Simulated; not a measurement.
# Offsets and T(E) for CdS/MgS, part 3 of 4

Wanted: offsets, T(E) and decay with thickness for CdS/MgS. The lead is CdS zinc blende(111) and the layer set into it MgS zinc blende(111), on a common net of side 4.2 Å (+0.0 % and +4.2 % against typed lattice constants near PBE's). Layer spacings come from each crystal relaxed along the normal on that net, and the joins take bond lengths estimated from both crystals. The first steps treat the bulk crystals alone. PBEsol has lattice constants of its own, so the true strain differs.

PBEsol DFT, plane waves, PAW files (the session's first sound run).

So far, slowest decay in the lead, at its filling level (Å⁻¹): step 6 (transmission through the layer, stack CdS 10 / MgS 2 …) 0.078.

### Step 7. Transmission through the layer, stack CdS 10 / MgS 4, barrier thickness 6.28 Å

Level of this step: PBEsol DFT, plane waves, PAW files; ballistic transmission by layer matching, the first crystal as both leads.

System of this step: CdS (10) / MgS (4). The cell holds 14 atoms: 7 S, 5 Cd and 2 Mg. Cell: a = 4.200 Å, b = 4.200 Å, c = 22.902 Å, α = 95.3°, β = 84.7°, γ = 120.0°. Regions: 0: CdS, 10 atoms (5 S and 5 Cd); 1: MgS, 4 atoms (2 S and 2 Mg). The structure's axis is c.

A thicker layer on the same net, with the same lead.

Contents of input.yaml:

```yaml
crystal:
  lattice:
    - [4.2, 0.0, 0.0]
    - [-2.1, 3.6373066959, 0.0]
    - [2.1, -1.2124355653, 22.7727954738]
  atoms:
    - { symbol: S, position: [0.0, 0.0, 0.0] }
    - { symbol: Cd, position: [0.3220323296, 0.6779676704, 0.0339030112] }
    - { symbol: S, position: [0.2849838837, 0.7150161163, 0.145048349] }
    - { symbol: Cd, position: [0.6070162133, 0.3929837867, 0.1789513602] }
    - { symbol: S, position: [0.5699677673, 0.4300322327, 0.290096698] }
    - { symbol: Cd, position: [-0.1079999031, 0.1079999031, 0.3239997092] }
    - { symbol: S, position: [-0.145048349, 0.145048349, 0.435145047] }
    - { symbol: Cd, position: [0.1769839806, 0.8230160194, 0.4690480582] }
    - { symbol: S, position: [0.1399355347, 0.8600644653, 0.580193396] }
    - { symbol: Cd, position: [0.4619678643, 0.5380321357, 0.6140964072] }
    - { symbol: S, position: [0.4252487692, 0.5747512308, 0.7242536924] }
    - { symbol: Mg, position: [-0.2512603162, 0.2512603162, 0.7537809487] }
    - { symbol: S, position: [-0.2872109399, 0.2872109399, 0.8616328198] }
    - { symbol: Mg, position: [0.0362799746, 0.9637200254, 0.8911600762] }
kpoints:
  mp_grid: { grid: [8, 8, 1] }
scf:
  occupations: { method: fermi_dirac, width: 0.02585 }
  max_iter: 120
hamiltonian:
  xc: pbesol
output:
  eigenvalues: true
  transmission:
    leads: [[4, 6]]
    kpoints: [[0.0, 0.0]]
    e_range: [-1.94, 2.46]
    de: 0.06
  write_potential: true
  write_density: true
  volumetric_format: npy
  elf: true
```

Started as:

```console
$ dft run input.yaml --threads 4 --pin off --max-ram 10240MiB --backend cpu --events-out ev --progress --plain --runs-dir out
```

Numbers of over 12 decimals in the logs are rounded to 6 here.

The program printed:

```text
Warning: crystal.symmetry: narrowed to the stabiliser of the k-point mesh — unitary ops 6 → 2; excluded 4 operations that carry a point of the 8×8×1 mesh (shift [0, 0, 0]) off the mesh (the run samples exactly the mesh kpoints.mp_grid names, as under crystal.symmetry.detect: false, and its converged state has the mesh's symmetry, not the crystal's; ε∞, the Born charges and the force constants of a linear response (`dielectric:` by the response, `phonons.method: dfpt`) are averaged over those of the crystal's operations that the state keeps within a tolerance, where `mesh_tensors`, `unaveraged_element` or `gamma_mean_max_change_ev_ang2` stands beside them; [rest of the remark cut]
[...]
Crystal: 14 atoms, lattice volume = 347.893 Å³
Basis set: ecut = 420 eV, 6677 PW (Γ)
Bands: 98, of which v1, the nominal top of the filled ones, is band 81 counted from 1 (80 counted from 0)
Symmetry: 2 space group operations
k-points: 21 of 64 (time reversal used)
[...]
SCF iter   1: F=—  HF=-50950.484563 eV  |F-HF|=—  |Δ(HF+E_count)|=         —  Δρ=4.95e-3  dr2=1.64e-1  ethr=1.77e-3  ⟨swp⟩=6.5  Hψ=7541  notcnv=0  defer=53
[...]
SCF iter   8: F=-50950.441961 eV  HF=-50950.441961 eV  |F-HF|=6.42e-9  |Δ(HF+E_count)|=   1.97e-7  Δρ=1.69e-6  dr2=1.24e-8  ethr=6.17e-11  ⟨swp⟩=11.2  Hψ=6851  notcnv=0
SCF 1 converged in 8 iterations: F = -50950.441961 eV  dr2 = 1.24e-8
[...]
transmission: 5 of 29 steps passed
transmission: 9 of 29 steps passed
[...]
transmission: 29 of 29 steps passed
SCF converged after 8 iterations
Free energy (F): -50950.441961 eV
[...]
Internal energy: -50950.441961 eV  (E = F + TS)
E sigma→0 (E₀):  -50950.441961 eV
Fermi energy:    6.301545 eV
[...]
--- Band table (eV; the first three rows and the last of 21) ---
  k-point 0: bands = [... 77 lower, 5.4914, 5.6529, 5.6529, 5.6763, 6.9085, 7.7390, 7.9786, 8.3589, ... 13 higher]
  k-point 1: bands = [... 77 lower, 5.2486, 5.3734, 5.5381, 5.5905, 7.6655, 8.2278, 8.4875, 8.9144, ... 13 higher]
  k-point 2: bands = [... 77 lower, 5.0113, 5.0754, 5.2674, 5.3189, 8.5563, 8.8726, 9.2450, 9.5285, ... 13 higher]
  k-point 20: bands = [... 77 lower, 4.7381, 4.7532, 4.8858, 4.9302, 8.8395, 8.9170, 9.2247, 9.3476, ... 13 higher]
--- Transmission ---
  basis      : 127 plane waves across, 29 finite elements along
  points     : 1, as listed
[...]
channels       : 0.000000e0 a spin
[...]
slowest decay  : 0.0779 /Å at (0.0000, 0.0000)
  junction   : crystal 0 to crystal 0, 9.03 to 28.50 Å
    transmission   : 0.000000e0 a spin
[...]
```

The job ended after 22 s (4 threads of Arm Neoverse V2, shared host; peak memory 1.2 GiB; 85 s of CPU time).

This step gave:

- free energy: -50950.4420 eV
- Fermi energy: 6.302 eV
- potential step in the lower lead: 33.5 meV

One spin. The transmission, mean over the listed wavevectors by energy, zero at the Fermi level:

energy (eV), transmission, mean over the listed wavevectors and a bar:
```
    -1.94      0.625 ##############################
    -1.76      0.572 ###########################
    -1.64      0.542 ##########################
    -1.46      0.506 ########################
    -1.34      0.490 #######################
    -1.16      0.470 #######################
    -1.04      0.454 ######################
    -0.86      0.424 ####################
    -0.74      0.394 ###################
    -0.56      0.271 #############
    -0.44      0.000 
    -0.26      0.000 
    -0.14      0.000 
    -0.02      0.000 
     0.04      0.000 
     0.16      0.000 
     0.34      0.000 
     0.46      0.110 #####
     0.64      0.268 #############
     0.76      0.330 ################
     0.94      0.399 ###################
     1.06      0.437 #####################
     1.24      0.488 #######################
     1.36      0.518 #########################
     1.54      0.552 ##########################
     1.66      0.564 ###########################
     1.72      0.565 ###########################
     1.84      0.549 ##########################
     1.96      0.473 #######################
     2.14      0.000 
     2.26      0.000 
     2.44      0.000
```

ELF in the ca plane at fractional y = 0.000, with atoms of S and Mg within 0.2 Å of it. It is the smooth field of the valence electrons, not physical close to the nuclei.

Ten even steps from '0' (0.01) to '9' (0.90), each cell a mean:
```
45542379998520024676420000000000121024305995
56642389889841001222100001221000246410004898
45542389789851000000000013421001468885201478
23321379999741000000000025410001578888510124
11111257886420012322100014420001578888510001
21100023321111136775310002321001478888510000
32100001123321268898630000111001367887410122
22100001134531379889851000000000135421002467
11100001124432389889862000000000011012104889
11111123212221379899851000000000000143415997
23321257763111257898741000000000000142415992
```
Columns run along c (16.0 Å, from fractional 0.30 to 1.00 of the cell), rows up along a (4.2 Å). Atoms in or near the plane, at fractional coordinates: S at (0.00, 0.00), Mg at (0.89, 0.04).

Valence density in the ca plane at fractional y = 0.000, with atoms of S and Mg within 0.2 Å of it. It is the smooth field of the valence electrons, not physical close to the nuclei.

Ten steps, logarithmic in the rise over the least value, from '0' (0 e/Å³) to '9' (22 e/Å³), each cell a mean:
```
57752122332100000111000000000000000146411233
68863123333200000000000000000000000111000123
57752123333200000000000000000000001111000012
24431112333100000000000000111100011211000000
11110011222100000000000000011000012221000000
00000000122210001111000000000000011211000000
00000000124431112222100000000000001111000000
00000000135642123333210000000000000111000011
00000000135642123333210000000000000134201123
11100000123321112333210000000000000279721233
34321011222110011222100000000000000279831233
```
Columns run along c (16.0 Å, from fractional 0.30 to 1.00 of the cell), rows up along a (4.2 Å). Atoms in or near the plane, at fractional coordinates: S at (0.00, 0.00), Mg at (0.89, 0.04).

Electrostatic potential energy in the ca plane at fractional y = 0.000, with atoms of S and Mg within 0.2 Å of it. With pseudopotentials it is smooth inside the atoms' cores, unlike the true potential.

Values in eV, 6 rows by 16 columns, each cell a mean:
```
-19  -6  -1 -11   8  11   9  10  10   9   8   9   6 -11   1 -11
-14  -5  -3 -19   8  11  10  10  10   7   3   8   8   6   9   8
  5   7   8   2   8  10  10  10  10   7   1   7   7   8  10  10
 10  10   9  -3  -4   7  -2   8  11   9   7   9   8   7  10  10
  9  10   9  -7 -11   3 -25   1  11  11  10   9   5 -10   4   3
 -2   5   9   3   1   7  -8   5  11  11  10   9   2 -29  -7 -17
```
Columns run along c (16.0 Å, from fractional 0.30 to 1.00 of the cell; values clipped at the 3rd and 97th percentile), rows up along a (4.2 Å). Atoms in or near the plane, at fractional coordinates: S at (0.00, 0.00), Mg at (0.89, 0.04).

At the listed wavevectors the lead's channels close after -0.50 eV and open again at +0.40 eV (grid energies). At +0.60 eV, 0.2 eV over the upper of these grid energies, the mean transmission is 0.24, and at -0.70 eV it is 0.38. In the worse lead the potential repeats within 34 meV, which the program flags as too much for a lead, so a field runs through the lead, as a polar stacking gives, or the lead is short.

### Step 8. Transmission through the layer, stack CdS 10 / MgS 6, barrier thickness 9.41 Å

System of this step: CdS (10) / MgS (6). The cell holds 16 atoms: 8 S, 5 Cd and 3 Mg. Cell: a = 4.200 Å, b = 4.200 Å, c = 26.015 Å, α = 85.4°, β = 94.6°, γ = 120.0°. Regions: 0: CdS, 10 atoms (5 S and 5 Cd); 1: MgS, 6 atoms (3 S and 3 Mg). The structure's axis is c.

A thicker layer on the same net, with the same lead.

Contents of input.yaml:

```yaml
crystal:
  lattice:
    - [4.2, 0.0, 0.0]
    - [-2.1, 3.6373066959, 0.0]
    - [-2.1, 1.2124355653, 25.9013022462]
  atoms:
    - { symbol: S, position: [0.0, 0.0, 0.0] }
    - { symbol: Cd, position: [0.3432693375, 0.6567306625, 0.0298080124] }
    - { symbol: S, position: [0.3758428612, 0.6241571388, 0.1275285835] }
    - { symbol: Cd, position: [0.7191121986, 0.2808878014, 0.1573365959] }
    - { symbol: S, position: [0.7516857223, 0.2483142777, 0.255057167] }
    - { symbol: Cd, position: [0.0949550598, -0.0949550598, 0.2848651794] }
    - { symbol: S, position: [0.1275285835, -0.1275285835, 0.3825857504] }
    - { symbol: Cd, position: [0.470797921, 0.529202079, 0.4123937629] }
    - { symbol: S, position: [0.5033714446, 0.4966285554, 0.5101143339] }
    - { symbol: Cd, position: [0.8466407821, 0.1533592179, 0.5399223464] }
    - { symbol: S, position: [0.8789247358, 0.1210752642, 0.6367742074] }
    - { symbol: Mg, position: [0.2209116645, -0.2209116645, 0.6627349935] }
    - { symbol: S, position: [0.2525199672, -0.2525199672, 0.7575599016] }
    - { symbol: Mg, position: [0.5945068959, 0.4054931041, 0.7835206877] }
    - { symbol: S, position: [0.6261151986, 0.3738848014, 0.8783455958] }
    - { symbol: Mg, position: [0.9681021273, 0.0318978727, 0.9043063819] }
kpoints:
  mp_grid: { grid: [8, 8, 1] }
scf:
  occupations: { method: fermi_dirac, width: 0.02585 }
  max_iter: 120
hamiltonian:
  xc: pbesol
output:
  eigenvalues: true
  transmission:
    leads: [[4, 6]]
    kpoints: [[0.0, 0.0]]
    e_range: [-1.94, 2.46]
    de: 0.06
  write_potential: true
  write_density: true
  volumetric_format: npy
```

The program printed:

```text
[...]
Crystal: 16 atoms, lattice volume = 395.686 Å³
Basis set: ecut = 420 eV, 7605 PW (Γ)
Bands: 107, of which v1, the nominal top of the filled ones, is band 89 counted from 1 (88 counted from 0)
Symmetry: 2 space group operations
k-points: 21 of 64 (time reversal used)
[...]
k-point 20: bands = [... 85 lower, 4.2942, 4.4320, 4.6375, 4.7600, 8.4710, 8.5826, 8.9581, 9.0291, ... 14 higher]
--- Transmission ---
  basis      : 127 plane waves across, 34 finite elements along
  points     : 1, as listed
[...]
channels       : 0.000000e0 a spin
[...]
slowest decay  : 0.0777 /Å at (0.0000, 0.0000)
  junction   : crystal 0 to crystal 0, 9.03 to 31.63 Å
    transmission   : 0.000000e0 a spin
[...]
[key lines of the parts left out:]
SCF converged after 8 iterations
Free energy (F): -53750.133989 eV
Fermi energy:    6.054040 eV
```

It took 28 s on 4 threads; peak memory 1.4 GiB.

At the listed wavevectors the lead's channels close after -0.50 eV and open again at +0.40 eV (grid energies). At +0.60 eV, 0.2 eV over the upper of these grid energies, the mean transmission is 0.079, and at -0.70 eV it is 0.15. In the worse lead the potential repeats within 45 meV, which the program flags as too much for a lead, so a field runs through the lead, as a polar stacking gives, or the lead is short.

### Step 9. Transmission through the layer, stack CdS 10 / MgS 8, barrier thickness 12.54 Å

System of this step: CdS (10) / MgS (8). The cell holds 18 atoms: 9 S, 5 Cd and 4 Mg. Cell: a = 4.200 Å, b = 4.200 Å, c = 29.030 Å, α = 90.0°, β = 90.0°, γ = 120.0°. Regions: 0: CdS, 10 atoms (5 S and 5 Cd); 1: MgS, 8 atoms (4 S and 4 Mg). The structure's axis is c.

A thicker layer on the same net, with the same lead.

Contents of input.yaml:

```yaml
crystal:
  lattice:
    - [4.2, 0.0, 0.0]
    - [-2.1, 3.6373066959, 0.0]
    - [0.0, 0.0, 29.0298090186]
  atoms:
    - { symbol: S, position: [0.0, 0.0, 0.0] }
    - { symbol: Cd, position: [0.3333333333, 0.6666666667, 0.0265956396] }
    - { symbol: S, position: [0.3333333333, 0.6666666667, 0.1137849851] }
    - { symbol: Cd, position: [0.6666666667, 0.3333333333, 0.1403806247] }
    - { symbol: S, position: [0.6666666667, 0.3333333333, 0.2275699701] }
    - { symbol: Cd, position: [0.0, 0.0, 0.2541656098] }
    - { symbol: S, position: [0.0, 0.0, 0.3413549552] }
    - { symbol: Cd, position: [0.3333333333, 0.6666666667, 0.3679505949] }
    - { symbol: S, position: [0.3333333333, 0.6666666667, 0.4551399403] }
    - { symbol: Cd, position: [0.6666666667, 0.3333333333, 0.4817355799] }
    - { symbol: S, position: [0.6666666667, 0.3333333333, 0.5681498351] }
    - { symbol: Mg, position: [0.0, 0.0, 0.5913128593] }
    - { symbol: S, position: [0.0, 0.0, 0.6759186038] }
    - { symbol: Mg, position: [0.3333333333, 0.6666666667, 0.699081628] }
    - { symbol: S, position: [0.3333333333, 0.6666666667, 0.7836873724] }
    - { symbol: Mg, position: [0.6666666667, 0.3333333333, 0.8068503967] }
    - { symbol: S, position: [0.6666666667, 0.3333333333, 0.8914561411] }
    - { symbol: Mg, position: [0.0, 0.0, 0.9146191653] }
kpoints:
  mp_grid: { grid: [8, 8, 1] }
scf:
  occupations: { method: fermi_dirac, width: 0.02585 }
  max_iter: 120
hamiltonian:
  xc: pbesol
output:
  eigenvalues: true
  dos: { projected: true, e_range: [-5, 7], de: 0.05 }
  transmission:
    leads: [[4, 6]]
    kpoints: [[0.0, 0.0]]
    e_range: [-1.94, 2.46]
    de: 0.06
  write_potential: true
  write_density: true
  volumetric_format: npy
checkpoint:
  write: b8.run
  compress: false
  write_wavefunctions: false
```

The program printed:

```text
[...]
Crystal: 18 atoms, lattice volume = 443.479 Å³
Basis set: ecut = 420 eV, 8503 PW (Γ)
Bands: 117, of which v1, the nominal top of the filled ones, is band 97 counted from 1 (96 counted from 0)
Symmetry: 6 space group operations
[...]
k-points: 10 of 64 (time reversal used)
[...]
k-point 9: bands = [... 93 lower, 4.0099, 4.0771, 4.1567, 4.2017, 9.2696, 9.5678, 9.6916, 9.7121, ... 16 higher]
--- Transmission ---
  basis      : 127 plane waves across, 38 finite elements along
  points     : 1, as listed
[...]
channels       : 0.000000e0 a spin
[...]
slowest decay  : 0.0774 /Å at (0.0000, 0.0000)
  junction   : crystal 0 to crystal 0, 9.03 to 34.76 Å
    transmission   : 0.000000e0 a spin
[...]
[key lines of the parts left out:]
SCF converged after 8 iterations
Free energy (F): -56549.825756 eV
Fermi energy:    5.858682 eV
```

Elapsed: 19 s, on 4 threads; peak memory 1.4 GiB.

One spin. The transmission, mean over the listed wavevectors by energy, zero at the Fermi level:

```tsv
energy (eV)	transmission, mean over the listed wavevectors
-1.94	0.965
-1.88	0.996
-1.76	0.945
-1.52	0.529
-1.34	0.298
-1.10	0.151
-0.92	0.0981
-0.68	0.0536
-0.50	0
-0.26	0
-0.08	0
-0.02	0
0.16	0
0.34	0
0.58	0.0229
0.76	0.0386
1.00	0.0670
1.18	0.102
1.42	0.183
1.60	0.284
1.84	0.446
1.90	0.459
2.02	0.159
2.08	0.343
2.26	0
2.44	0
```

At the listed wavevectors the lead's channels close after -0.56 eV and open again at +0.40 eV (grid energies). At +0.60 eV, 0.2 eV over the upper of these grid energies, the mean transmission is 0.025, and at -0.76 eV it is 0.068. In the worse lead the potential repeats within 54 meV, which the program flags as too much for a lead, so a field runs through the lead, as a polar stacking gives, or the lead is short.

### Step 10. Comparing the runs

Times are for 4 threads of Arm Neoverse V2, shared host. The runs compared:

```tsv
no.	barrier thickness (Å)	potential step in the lower lead (meV)	time	memory (GiB)
1	3.15	17.3	9.8 s	0.85
2	6.28	33.5	22 s	1.2
3	9.41	45.1	28 s	1.4
4	12.54	53.6	19 s	1.4
```

The runs together. Transmission, mean over the listed wavevectors against energy, zero at the Fermi level:

```tsv
energy (eV)	3.15	6.28	9.41	12.54
-1.880	0.720	0.606	0.786	0.996
-1.820	0.723	0.588	0.724	0.992
-1.580	0.734	0.529	0.503	0.636
-1.400	0.743	0.496	0.385	0.360
-1.220	0.920	0.477	0.303	0.209
-1.040	0.995	0.454	0.244	0.130
-0.980	0.990	0.445	0.227	0.113
-0.800	0.913	0.411	0.182	0.0744
-0.620	0.752	0.336	0.124	0.0418
-0.380	0	0	0	0
-0.200	0	0	0	0
-0.020	0	0	0	0
0.220	0	0	0	0
0.400	0	0.00895	0.0106	0.00457
0.580	0.630	0.229	0.0740	0.0229
0.820	0.769	0.355	0.131	0.0446
1.000	0.812	0.418	0.175	0.0670
1.180	0.841	0.472	0.225	0.102
1.420	0.869	0.531	0.306	0.183
1.600	0.885	0.560	0.370	0.284
1.720	0.894	0.565	0.406	0.369
1.780	0.899	0.561	0.416	0.411
1.840	0.904	0.549	0.417	0.446
1.900	0.909	0.524	0.399	0.459
2.020	0.917	0.352	0.178	0.159
2.200	0	0	0	0
2.380	0	0	0	0
```

### Step 11. Band offsets

This step: Band offsets by the line-up of averaged potentials, PBEsol DFT, plane waves, PAW files.

The middles of both crystals in the thickest stack are taken as bulk-like. The averaged potential there ties each bulk run's band edges to one scale.

Contents of align.yaml:

```yaml
offset:
  left: { bulk: { run: CdS.run }, window: [4.672, 10.17], period: 3.3032 }
  right: { bulk: { run: MgS.run }, window: [19.89, 24.069], period: 3.1285 }
  interface: { run: b8.run, axis: 3 }
```

Started as:

```console
$ dft align-bands align.yaml -- --threads 4 --pin off
```

The program printed:

```text
valence offset -0.672 eV, conduction offset +1.108 eV (right less left)
  left: levels by pbesol on the potential of pbesol; from 4.67 to 10.17 Å its average varies by 0.0863 eV and climbs by -0.0863; the bulk's density to 0.00 %
  right: levels by pbesol on the potential of pbesol; from 19.89 to 24.07 Å its average varies by 0.1072 eV and climbs by +0.1072; the bulk's density to 0.00 %
  line-up -0.4236 eV
  of the cell's run: the potential's macroscopic average varies by 0.0863 eV from 4.672 to 10.170 Å, more than 0.03 eV: the crystal is too thin there to have an interior, or the window reaches out of it, or the period is not the layers'; the potential's macroscopic average varies by 0.1072 eV from 19.890 to 24.069 Å, more than 0.03 eV: the crystal is too thin there to have an interior, or the window reaches out of it, or the period is not the layers'
```

Elapsed: 0.07 s, on 4 threads.

Numbers from this step:

```
valence-band offset                            : -0.6716 eV
conduction-band offset                         : 1.108 eV
line-up of the mean potentials                 : -0.4236 eV
climb of the potential across the left window  : -0.08627 eV
climb of the potential across the right window : 0.1072 eV
```

The valence offset is -0.67 eV. The program warns that the averaged potential varies by up to 0.11 eV inside a window, over its limit of 0.03 eV, so these middles are not quite bulk-like. The climbs have opposite signs, a built-in field, so the offset depends on where the windows lie. By hand: the valence edge lies +1.152 eV from the mean potential in the first crystal and +0.904 eV in the second, and the means differ by -0.424 eV across the join, so the offset is (+0.904) − (+1.152) + (-0.424) = -0.672 eV.

### Step 12. The alignment as a diagram

This step: Band alignment, PBEsol DFT, plane waves, PAW files.

No new run: the edges on one scale.

Band alignment, in eV, zero at the valence edge of the left side:

```tsv
	conduction bottom	valence top
CdS (PBEsol)	0.88	0.00
MgS (PBEsol)	1.98	-0.67
```

[end of part 3 of 4]

[Logs are printed without paths, hosts, clocks, repeated set-up lines and the standing remarks that a program may print on its own settings, such as how far it seeks lower states.]

[Hosts, paths, dates, database ids (printed as entryN), source tags and the programs' standing remarks are cut or masked in the printed files.]
